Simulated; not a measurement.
**What HfTe2 (model cell, started as fluorite) distorts into**

Aim: this structure of HfTe2 (model cell, started as fluorite) is to be tested for unstable modes, and one is followed downhill.

Calculated with an electronic-structure code; DFT PBEsol, scalar-relativistic, plane waves, PAW; PAW set soft_1.

The structure was built from a prototype and need not be the compound's stable phase.

## Step 1: The starting structure

It takes space group Fm-3m (No. 225, cubic). The conventional cell has a = 6.988 Å, b = 6.988 Å, c = 6.988 Å, α = 90.00°, β = 90.00°, γ = 90.00°. Nearest to Hf lie 8 Te at 3.03 Å. Nearest to Te lie 4 Hf at 3.03 Å. Farther neighbours and most contacts between anions are not listed.

## Step 2: Phonons on a q mesh

The cell comes from relaxations at this level that are not shown. Stability and thermal properties need the whole zone. Linear response on a 4×4×4 q mesh gives force constants as far as a supercell of that size would.

Input file input.yaml:

```yaml
crystal:
  lattice:
    - [0.0, 3.4941924676, 3.4941924676]
    - [3.4941924676, 0.0, 3.4941924676]
    - [3.4941924676, 3.4941924676, 0.0]
  atoms:
    - { symbol: Hf, position: [0.0, 0.0, 0.0] }
    - { symbol: Te, position: [0.25, 0.25, 0.25] }
    - { symbol: Te, position: [0.75, 0.75, 0.75] }
kpoints:
  mp_grid: { grid: [12, 12, 12] }
hamiltonian:
  xc: pbesol
  pseudopotentials: { kind: paw, paw: { folder: soft_1 }, xc_functional: pbe }
scf:
  occupations: { method: methfessel_paxton, width: 0.2 }
output:
  eigenvalues: true
phonons:
  method: dfpt
  qmesh: [4, 4, 4]
  temperatures: { t_max: 1000, t_step: 50 }
  qpath:
    path:
      - [[0.0, 0.0, 0.0], [0.5, 0.0, 0.5], [0.625, 0.25, 0.625]]
      - [[0.375, 0.375, 0.75], [0.0, 0.0, 0.0], [0.5, 0.5, 0.5], [0.5, 0.25, 0.75], [0.5, 0.0, 0.5]]
    npoints: 10
```

The run is started by

```sh
$ dft run input.yaml --threads 4 --pin off --max-ram 10240MiB --backend cpu --events-out ev --progress --plain --runs-dir out
```

Numbers of over 12 decimals in the logs are rounded to 6 here.

The program printed:

```text
Warning: phonons: the dynamical matrix that this run interpolates holds no multipole term above the dipole-dipole one, and a site of this crystal is no centre of inversion, so its interpolated transverse optical and acoustic branches and sound speeds can stay off near Gamma, and the density of states and the thermodynamics with them. What a run solves at a wave vector of phonons.qpoints, Gamma apart, where the deck admits one, is free of this, and under fd what a larger phonons.supercell samples
Engine: dft, aarch64-unknown-linux-gnu
Pseudopotentials: kind: paw
Pseudopotential: Hf, paw, valence charge 26, recommended cutoff 420 eV (normal), soft_1/Hf.paw
Pseudopotential: Te, paw, valence charge 16, recommended cutoff 420 eV (normal), soft_1/Te.paw
Functional definition: PBEsol
  exchange = pbesol_x
  correlation = pbesol_c
Crystal: 3 atoms, lattice volume = 85.324 Å³
Basis set: ecut = 420 eV, 1687 PW (Γ), exchange–correlation on 72×72×72 points (8 copies of the dense FFT grid, shifted against one another)
Bands: 35, of which v1, the nominal top of the filled ones, is band 29 counted from 1 (28 counted from 0)
Symmetry: 48 space group operations
k-points: 72 of 1728
Non-local potential: Hf, projectors of the file, l = 0: 3, l = 1: 2, l = 2: 2, l = 3: 3
Non-local potential: Te, projectors of the file, l = 0: 2, l = 1: 2, l = 2: 2, l = 3: 1
PAW form: soft (Blöchl's): semilocal exchange-correlation on the pseudo side does not see the compensation charge
PAW frozen core: Hf, regenerated for the run's functional, and the local potential with it (the file was generated under x = pbe(κ = 0.804, μ = 0.219515), c = pbe(β = 0.066725))
PAW frozen core: Te, regenerated for the run's functional, and the local potential with it (the file was generated under x = pbe(κ = 0.804, μ = 0.219515), c = pbe(β = 0.066725))
PAW one-centre angular grid: Hf, 590 points (default); XC on 64 Gauss nodes
PAW one-centre angular grid: Te, 590 points (default); XC on 64 Gauss nodes
Initial density: superposition of atomic densities (chi_scale 0.1, normalization cell, long waves kept (reshape's long-wave potential 0.00 eV rms))
Initial wavefunctions: pseudopotential atomic-orbital guess
Functional: x = pbesol(κ = 0.804, μ = 0.123457), c = pbesol(β = 0.046)
SCF iter   1: F=—  HF=-29405.740341 eV  |F-HF|=—  |Δ(HF+E_count)|=         —  Δρ=7.94e-2  dr2=1.37e1  ethr=3.10e-3  ⟨swp⟩=5.9  Hψ=9529  notcnv=0
preconditioner: auto → LDOS  [metal: Δε(μ)=0.002 eV  Ē_g=12.539 eV  σ=0.200 eV  W_gap=0.01  n_scr=26 (ndim 8)  ℏωp=22.0 eV  f_vac=0.048  D(μ)=6.28/eV (n_scr^D=64)  β→1.0]
SCF iter   2: F=—  HF=-29403.786194 eV  |F-HF|=—  |Δ(HF+E_count)|=    1.95e0  S|Δr|=    0.00e0  Δρ=4.29e-2  dr2=1.55e0  ethr=3.10e-3  ⟨swp⟩=4.0  Hψ=6170  notcnv=0  defer=11
preconditioner: auto → Kerker (q_TF=auto, 2.558 Å⁻¹)  [metal: Δε(μ)=0.080 eV  Ē_g=10.821 eV  σ=0.200 eV  W_gap=0.32  n_scr=26 (ndim 8)  ℏωp=22.0 eV  f_vac=0.052  D(μ)=1.00/eV (n_scr^D=0)  β→0.5]
SCF iter   3: F=—  HF=-29403.317172 eV  |F-HF|=—  |Δ(HF+E_count)|=   4.69e-1  S|Δr|=    0.00e0  Δρ=1.09e-2  dr2=1.51e-1  ethr=2.67e-3  ⟨swp⟩=3.0  Hψ=5383  notcnv=0  defer=2
SCF iter   4: F=—  HF=-29403.302630 eV  |F-HF|=—  |Δ(HF+E_count)|=   1.45e-2  S|Δr|=    0.00e0  Δρ=6.30e-3  dr2=5.22e-2  ethr=2.60e-4  ⟨swp⟩=2.2  Hψ=4178  notcnv=0  defer=2
SCF iter   5: F=—  HF=-29403.285677 eV  |F-HF|=—  |Δ(HF+E_count)|=   1.70e-2  S|Δr|=    0.00e0  Δρ=2.47e-3  dr2=1.56e-2  ethr=9.00e-5  ⟨swp⟩=2.0  Hψ=3444  notcnv=0  defer=2
SCF iter   6: F=—  HF=-29403.281794 eV  |F-HF|=—  |Δ(HF+E_count)|=   3.88e-3  S|Δr|=    0.00e0  Δρ=1.25e-3  dr2=2.65e-3  ethr=2.70e-5  ⟨swp⟩=2.0  Hψ=4021  notcnv=0  defer=2
SCF iter   7: F=—  HF=-29403.282812 eV  |F-HF|=—  |Δ(HF+E_count)|=   1.02e-3  S|Δr|=    0.00e0  Δρ=4.21e-4  dr2=2.55e-4  ethr=4.57e-6  ⟨swp⟩=2.0  Hψ=2982  notcnv=0  defer=1
SCF iter   8: F=—  HF=-29403.283104 eV  |F-HF|=—  |Δ(HF+E_count)|=   2.92e-4  S|Δr|=    0.00e0  Δρ=1.32e-4  dr2=1.63e-5  ethr=4.40e-7  ⟨swp⟩=2.0  Hψ=4631  notcnv=0  defer=1
SCF iter   9: F=—  HF=-29403.283130 eV  |F-HF|=—  |Δ(HF+E_count)|=   2.59e-5  S|Δr|=    0.00e0  Δρ=3.63e-5  dr2=1.61e-6  ethr=2.81e-8  ⟨swp⟩=2.0  Hψ=4697  notcnv=0  defer=1
SCF iter  10: F=—  HF=-29403.283134 eV  |F-HF|=—  |Δ(HF+E_count)|=   4.15e-6  S|Δr|=    0.00e0  Δρ=7.11e-6  dr2=4.77e-8  ethr=2.77e-9  ⟨swp⟩=2.0  Hψ=3649  notcnv=0  defer=1
[...]
SCF iter  12: F=—  HF=-29403.283134 eV  |F-HF|=—  |Δ(HF+E_count)|=   1.06e-8  S|Δr|=    0.00e0  Δρ=4.97e-7  dr2=1.74e-10  ethr=4.38e-12  ⟨swp⟩=3.0  Hψ=5469  notcnv=0  defer=1
SCF iter  13: F=—  HF=-29403.283134 eV  |F-HF|=—  |Δ(HF+E_count)|=  5.89e-10  S|Δr|=    0.00e0  Δρ=8.85e-8  dr2=4.70e-12  ethr=1.00e-12  ⟨swp⟩=4.7  Hψ=13747  notcnv=0
SCF iter  14: F=-29403.283134 eV  HF=-29403.283134 eV  |F-HF|=3.64e-12  |Δ(HF+E_count)|=  3.64e-12  S|Δr|=    0.00e0  Δρ=1.88e-8  dr2=2.11e-13  ethr=1.00e-12  ⟨swp⟩=5.8  Hψ=10847  notcnv=0
SCF 1 converged in 14 iterations: F = -29403.283134 eV  dr2 = 2.11e-13
  greatest PAW one-centre occupation: 0.998 electrons in one spin orbital (limit 2), on the Hf atom at site 0 (counted from 0), in its partial waves of l = 3
Initial density: read from a saved state, or passed on in memory by an earlier SCF of this step, an earlier step, the calling program or the single point that the run made first
iter 1 solved again at ethr=3.06e-7 eV; its pass at ethr=3.10e-3 eV (dr2=1.77e-4 eV) is discarded
SCF iter   1: F=—  HF=-29403.283136 eV  |F-HF|=—  |Δ(HF+E_count)|=         —  Δρ=5.79e-7  dr2=1.78e-10  ethr=3.06e-7  ⟨swp⟩=3.2  Hψ=16358  notcnv=0
eigensolver tolerance schedule: the retry pair's looser diagonalisation over-reported the residual by 994354.88 of it (diagonalisation noise at an unbounded share of the residual, at the tolerance the schedule requests for it); recorded, not acted on — ethr = c·dr2/N_el stays at c = 1.0e-1
preconditioner: auto → LDOS  [metal: Δε(μ)=0.068 eV  Ē_g=11.308 eV  σ=0.200 eV  W_gap=0.28  n_scr=26 (ndim 8)  ℏωp=22.0 eV  f_vac=0.072  D(μ)=1.32/eV (n_scr^D=8)  β→1.0]
SCF iter   2: F=—  HF=-29403.283134 eV  |F-HF|=—  |Δ(HF+E_count)|=   1.30e-6  S|Δr|=    0.00e0  Δρ=6.66e-7  dr2=2.26e-10  ethr=1.00e-12  ⟨swp⟩=4.1  Hψ=7311  notcnv=0
SCF iter   3: F=—  HF=-29403.283134 eV  |F-HF|=—  |Δ(HF+E_count)|=  4.37e-11  S|Δr|=    0.00e0  Δρ=3.18e-7  dr2=5.61e-11  ethr=1.00e-12  ⟨swp⟩=2.5  Hψ=4383  notcnv=0
SCF iter   4: F=—  HF=-29403.283134 eV  |F-HF|=—  |Δ(HF+E_count)|=  3.64e-12  S|Δr|=    0.00e0  Δρ=2.33e-7  dr2=2.87e-11  ethr=1.00e-12  ⟨swp⟩=1.0  Hψ=2520  notcnv=0
SCF iter   5: F=—  HF=-29403.283134 eV  |F-HF|=—  |Δ(HF+E_count)|=  7.28e-12  S|Δr|=    0.00e0  Δρ=1.71e-7  dr2=1.54e-11  ethr=1.00e-12  ⟨swp⟩=1.0  Hψ=2520  notcnv=0
SCF iter   6: F=-29403.283134 eV  HF=-29403.283134 eV  |F-HF|=0.00e0  |Δ(HF+E_count)|=  7.28e-12  S|Δr|=    0.00e0  Δρ=1.05e-7  dr2=5.88e-12  ethr=1.00e-12  ⟨swp⟩=2.5  Hψ=5249  notcnv=0
SCF 2 converged in 6 iterations: F = -29403.283134 eV  dr2 = 5.88e-12
phonons: the bands overlap, so this run is a metal and interpolates without the dipole-dipole term. If the crystal is really an insulator or semiconductor, its LO-TO splitting is missing
NSCF: frozen V_eff on 72 k-points
NSCF: frozen V_eff on 163 k-points
DFPT response loops at q = (0, 0, 0) (fractional): preconditioner auto → Kerker (q_TF=auto, 2.558 Å⁻¹) (partly filled bands, converged f_vac=0.072); β = 1.00, the filter's whole step (`scf.mixing.beta` (0.50) is not read by the response loops under this deck's `scf.mixing.preconditioner`; to damp them name `kerker` or `kerker_dos`, under which they read `scf.mixing.beta`, and type it under 1.00, their step now; both keys bind the ground state too); Broyden in place of MSR1
NSCF: frozen V_eff on 1872 k-points
DFPT response loops at q = (0, 0, 0.25) (fractional): mixed as the last ones told, above
NSCF: frozen V_eff on 952 k-points
DFPT response loops at q = (0, 0, -0.5) (fractional): mixed as the last ones told, above
NSCF: frozen V_eff on 1020 k-points
DFPT response loops at q = (0, 0.25, 0.25) (fractional): mixed as the last ones told, above
NSCF: frozen V_eff on 3456 k-points
DFPT response loops at q = (0, 0.25, -0.5) (fractional): mixed as the last ones told, above
phonons.qmesh, q = [0.0000, 0.2500, -0.5000]: its response loops start from zero, take more passes and end by a threshold: the memory limit or budget leaves too little room for the subspace of the ground state's own states beside the solves, or none could be made (phonons.method)
NSCF: frozen V_eff on 1872 k-points
DFPT response loops at q = (0, 0.25, -0.25) (fractional): mixed as the last ones told, above
NSCF: frozen V_eff on 560 k-points
DFPT response loops at q = (0, -0.5, -0.5) (fractional): mixed as the last ones told, above
NSCF: frozen V_eff on 1020 k-points
DFPT response loops at q = (0.25, -0.5, -0.25) (fractional): mixed as the last ones told, above
SCF converged after 14 iterations
Stability not checked: this state was not tested for a lower state beside it, because cold or Methfessel-Paxton smearing, or corrected tetrahedra, fill the levels in a way that the test cannot read (fill_not_monotonic; see scf.lower_state_search)
Free energy (F): -29403.283134 eV
Harris-Foulkes:  -29403.283134 eV  (|F-HF|=3.64e-12)
Internal energy: -29403.292039 eV  (E = F + TS)
E sigma→0 (E₀):  -29403.285361 eV
Entropy (-TS):   0.008904 eV (2.968 meV/atom)
Fermi energy:    12.315039 eV
--- Per-component energies (eV) ---
  E_band       = -614.031035
  E_kinetic    = 753.044663
  E_local      = -10800.822080  (includes V_loc(G=0)·N_el)
  E_nonlocal   = 203.361452
  E_hartree    = 5271.188636
  E_xc         = -507.210201
  E_vxc        = -458.003763  (∫ρ·V_xc dr)
  E_paw        = -16763.623285  (= ΣΔE_a)
  E_vpaw       = -853.988861  (= ΣTr[D̂ρ^β])
  E_aug_tail   = 0.000278  (compensation charges beyond the density's cutoff)
  E_ewald      = -7561.232181
  E_core_change = 2.000679  (= ΣΔE_core)
  E_smearing   = 0.008904  (= −TS)
  E_closure    = -0.000000  (closes the sum)
  Σ components = -29403.283134   (vs F -29403.283134, Δ=0.00e0)
--- Band table (eV; the first three rows and the last of 72) ---
  k-point 0: bands = [... 25 lower, 7.5504, 11.8134, 11.8134, 11.8134, 12.2248, 12.2248, 15.1888, 15.2227, ... 2 higher]
  k-point 1: bands = [... 25 lower, 7.7012, 11.3894, 11.3894, 11.4608, 12.6002, 12.6002, 14.7386, 15.2229, ... 2 higher]
  k-point 2: bands = [... 25 lower, 8.0865, 10.7042, 10.8446, 10.8446, 12.9321, 12.9321, 14.1930, 15.3274, ... 2 higher]
  k-point 71: bands = [... 25 lower, 9.1882, 9.1882, 10.8822, 12.5286, 13.0623, 13.1490, 14.5242, 14.5242, ... 2 higher]
--- Phonons (Γ-DFPT): 2 representative perturbations + reference (Σ response iterations 6) ---
  ASR residual: 8.506e-5 → 0.000e0 eV/Å²; symmetrization residual: 3.413e-6 eV/Å²
  ASR residual per site (eV/Å²): 6.59e-5 8.51e-5 8.51e-5
  Γ frequencies (cm⁻¹): 0.00 0.00 0.00 101.29 101.29 101.29 121.29 121.29 121.29
--- Phonons (arbitrary-q DFPT): 8 irreducible q on the 4×4×4 mesh ---
  q = [0.0000, 0.0000, 0.0000] (star 1, of the zone-centre solve; hermiticity 1.54e-6, symmetrization 6.30e-12): -0.00 -0.00 0.00 101.29 101.29 101.29 121.29 121.29 121.29
  q = [0.0000, 0.0000, 0.2500] (star 8, 2 solved perturbations on 936 of 1728 k-point pairs; hermiticity 5.52e-6, symmetrization 7.91e-12): 30.83 30.83 56.97 95.00 102.35 102.35 112.57 117.48 117.48
  q = [0.0000, 0.0000, -0.5000] (star 4, 2 solved perturbations on 476 of 1728 k-point pairs; hermiticity 4.71e-6, symmetrization 1.88e-11): 38.94 38.94 83.41 97.95 104.72 104.72 105.45 109.93 109.93
  q = [0.0000, 0.2500, 0.2500] (star 6, 4 solved perturbations in 1608 linear systems a pass and spin channel, the states on 510 of 1728 k-point pairs; hermiticity 3.34e-6, symmetrization 1.38e-12): 13.50 13.50 78.77 81.15 86.72 86.72 121.53 125.16 125.16
  q = [0.0000, 0.2500, -0.5000] (star 24, 4 solved perturbations in 5328 linear systems a pass and spin channel, the states on 1728 of 1728 k-point pairs; hermiticity 2.18e-5, symmetrization 4.13e-12): 11.35 31.45 47.79 71.81 85.05 94.06 119.98 121.30 132.55
  q = [0.0000, 0.2500, -0.2500] (star 12, 4 solved perturbations in 2892 linear systems a pass and spin channel, the states on 936 of 1728 k-point pairs; hermiticity 6.69e-6, symmetrization 4.28e-12): 25.13 45.92 69.74 80.72 96.24 100.35 109.32 111.27 128.06
  q = [0.0000, -0.5000, -0.5000] (star 3, 4 solved perturbations in 886 linear systems a pass and spin channel, the states on 280 of 1728 k-point pairs; hermiticity 1.69e-6, symmetrization 4.62e-12): -107.54 18.95 18.95 75.23 75.23 100.99 126.25 126.25 144.53
  q = [0.2500, -0.5000, -0.2500] (star 6, 4 solved perturbations in 1544 linear systems a pass and spin channel, the states on 510 of 1728 k-point pairs; hermiticity 6.99e-6, symmetrization 6.86e-12): -25.85 28.94 47.91 65.00 65.00 107.51 107.51 133.15 134.37
  sum rule: each row above includes the acoustic sum rule's correction from the zone centre's row sums; it moved no ω² by more than (0.43 cm⁻¹)²
  mesh force constants: q→R imaginary residual 8.83e-18; ASR residual 8.506e-5 → 0.000e0 eV/Å²; symmetrization residual 4.441e-15 eV/Å²
  interpolated dispersion: 62 rows × 9 modes
  density of states and harmonic sums: on the 16×16×16 q-mesh, interpolated from the force constants of a 4×4×4 supercell (no non-analytic term)
  largest difference from the sums on the solved wave vectors: F 5.32e-2 eV, S 6.05e-5 and C_V 9.25e-6 eV/K
  zero-point energy: 0.045803 eV/cell   skipped modes (ω ≤ 0): 42, of them read as no rigid motion or as one in doubt: 39 (2.717e-1 modes/cell left out, lowest -107.54 cm⁻¹)   left out of the sums: 3.03e-2 of the cell's modes: C_V's classical limit lies that fraction below 3 k_B per atom; for a crystal, a wire or a layer, F and S can be off by more, and a phonons.interpolated_qmesh denser along its periods is the remedy for the sampling
```

The job ended after 49 min (4 threads of Arm Neoverse V1, shared host; peak memory 7.5 GiB; 3.2 h of CPU time).

This step gave:

| Item | Value |
| --- | --- |
| volume per atom | 28.44 Å³ |
| gap on the k-mesh | 0 eV |
| sum-rule residual before enforcement | 8.51e-5 eV/Å² |
| lowest frequency on the path | -107.5 cm⁻¹ |
| point group | m-3m |
| highest frequency on the path or at a solved wavevector | 144.5 cm⁻¹ |
| highest optical mode at the zone centre (no LO-TO term) | 121.3 cm⁻¹ |
| lowest optical zone-centre mode | 101.3 cm⁻¹ |
| lowest mode on the q mesh (acoustic modes at Γ apart) | -107.5 cm⁻¹ |

Frequencies (cm⁻¹) solved at each irreducible wavevector; negative means imaginary. Frequencies by wavevector, by row:

| q in reciprocal lattice units | star | mode 1 | mode 2 | mode 3 | mode 4 | mode 5 | mode 6 | mode 7 | mode 8 | mode 9 |
| --- | --- | --- | --- | --- | --- | --- | --- | --- | --- | --- |
| 0 0 0 | 1 | 0 | 0 | 0 | 101.3 | 101.3 | 101.3 | 121.3 | 121.3 | 121.3 |
| 0 0 0.25 | 8 | 30.8 | 30.8 | 57 | 95 | 102.3 | 102.3 | 112.6 | 117.5 | 117.5 |
| 0 0 -0.5 | 4 | 38.9 | 38.9 | 83.4 | 98 | 104.7 | 104.7 | 105.5 | 109.9 | 109.9 |
| 0 0.25 0.25 | 6 | 13.5 | 13.5 | 78.8 | 81.2 | 86.7 | 86.7 | 121.5 | 125.2 | 125.2 |
| 0 0.25 -0.5 | 24 | 11.3 | 31.4 | 47.8 | 71.8 | 85 | 94.1 | 120 | 121.3 | 132.6 |
| 0 0.25 -0.25 | 12 | 25.1 | 45.9 | 69.7 | 80.7 | 96.2 | 100.3 | 109.3 | 111.3 | 128.1 |
| 0 -0.5 -0.5 | 3 | -107.5 | 18.9 | 18.9 | 75.2 | 75.2 | 101 | 126.2 | 126.2 | 144.5 |
| 0.25 -0.5 -0.25 | 6 | -25.9 | 28.9 | 47.9 | 65 | 65 | 107.5 | 107.5 | 133.2 | 134.4 |

Interpolated from a 4×4×4 q mesh. Phonon branches along the path, in cm⁻¹:

| point | branch 1 | branch 2 | branch 3 | branch 4 | branch 5 | branch 6 | branch 7 | branch 8 | branch 9 |
| --- | --- | --- | --- | --- | --- | --- | --- | --- | --- |
| Γ | 0 | 0 | 0 | 101 | 101 | 101 | 121 | 121 | 121 |
| halfway | 14 | 14 | 79 | 81 | 87 | 87 | 122 | 125 | 125 |
| X | -108 | 19 | 19 | 75 | 75 | 101 | 126 | 126 | 144 |
| halfway | -95 | 25 | 29 | 72 | 77 | 100 | 124 | 125 | 143 |
| U | -61 | 35 | 46 | 65 | 82 | 98 | 120 | 122 | 139 |
| jump to K | -61 | 35 | 46 | 65 | 82 | 98 | 120 | 122 | 139 |
| halfway | 14 | 43 | 66 | 90 | 103 | 104 | 107 | 110 | 125 |
| Γ | 0 | 0 | 0 | 101 | 101 | 101 | 121 | 121 | 121 |
| halfway | 31 | 31 | 57 | 95 | 102 | 102 | 113 | 118 | 118 |
| L | 39 | 39 | 83 | 98 | 105 | 105 | 105 | 110 | 110 |
| halfway | 37 | 40 | 65 | 73 | 83 | 104 | 106 | 125 | 127 |
| W | -26 | 29 | 48 | 65 | 65 | 108 | 108 | 133 | 134 |
| halfway | -84 | 25 | 39 | 69 | 76 | 100 | 120 | 127 | 142 |
| X | -108 | 19 | 19 | 75 | 75 | 101 | 126 | 126 | 144 |

The phonon branches as a text plot (rows in cm⁻¹):

```
    139 |        ***********                              *******
    129 |    ************   *****                    ************
    118 |*******        *****    **************   ****      ***
    108 |  **               *********       ****************
     97 |******  *************** *******************        *****
     87 |    ****         ***  **               *** ***
     76 |      * *********   **               **   ******   *****
     66 |    **         *********            *        ********
     55 |   *              *     *          *          *   **
     45 |       *        ******** **       *         ******  *
     34 |  *            ***      ****     * **************    *
     24 |        ********   ****    *    ***              *******
     13 | *  ****               *    *  **
      3 |****                    ********
     -8 |
    -18 |                                                *
    -29 |                  *                              *
    -39 |                                                  *
    -50 |        *
    -60 |                 *                                 *
    -71 |                *                                   *
    -81 |         **    *
    -92 |              *                                      *
   -102 |           ***                                        **
         Γ           X  U|K            Γ         L        W     X
```

Symmetry leaves 8 wavevectors to solve. The lowest mode among them, the acoustic zeros apart, lies at q = (0, -0.5, -0.5) and is imaginary, 107.5i cm⁻¹, so the energy falls along it.

(Continued in part 2 of 3.)

[Logs are printed without paths, hosts, clocks, repeated set-up lines and the standing remarks that a program may print on its own settings, such as how far it seeks lower states.]

[Hosts, paths, dates, database ids (printed as entryN), source tags and the programs' standing remarks are cut or masked in the printed files.]
